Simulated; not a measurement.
Computed results, one entry a study.

**Current across vacuum gaps: Au(100) / 4.0 Å vacuum / Au(100) and others**

The cell holds 24 atoms: 24 Au. Cell: a = 2.884 Å, b = 2.884 Å, c = 62.861 Å, α = 90.0°, β = 90.0°, γ = 90.0°. It derives from Au. Regions: left lead, 12 atoms (12 Au); right lead, 12 atoms (12 Au). Vacuum lies along c.

```
method                                        : plane-wave DFT, PBE, PAW files; density and current solved under bias between two reservoirs (Landauer), atoms on ideal sites; PAW set soft_1 (and 2 further levels or steps)
program                                       : unnamed code
settings of one run                           : cutoff 420 eV, 7×7×1 k-mesh, Fermi-Dirac occupations, smearing width 0.1 eV, left face Au(100), right face Au(100), gap 4 A, plane to plane, PAW set soft 1
cost                                          : 2 runs, 16 min in all on 4 threads of Arm Neoverse V1, shared host (the runs of this entry)
notes                                         : The program’s warnings: xc potential rough in thin density. On every other k-point the current at 4 Å differs by up to 2.2 % (at 0.4 V), a sign, though no proof, that the mesh serves. Spin-orbit coupling is left out, which matters for Au.
I/V at 0.4 V, gap 4 Å                         : 0.2165 G0 per cell
I/V at 0.4 V, gap 5.5 Å                       : 0.01186 G0 per cell
decay constant β between the two widest gaps  : 1.94 Å⁻¹
apparent barrier ħ²β²/8m from the widest gaps : 3.57 eV
```

Between the two widest gaps the current (at 0.4 V) falls by a factor of 6.9 per ångström (β = 1.9 Å⁻¹), an apparent barrier of 3.6 eV. The gaps are counted from plane to plane of nuclei.

[Logs are printed without paths, hosts, clocks, repeated set-up lines and the standing remarks that a program may print on its own settings, such as how far it seeks lower states.]

[Hosts, paths, dates, database ids (printed as entryN), source tags and the programs' standing remarks are cut or masked in the printed files.]
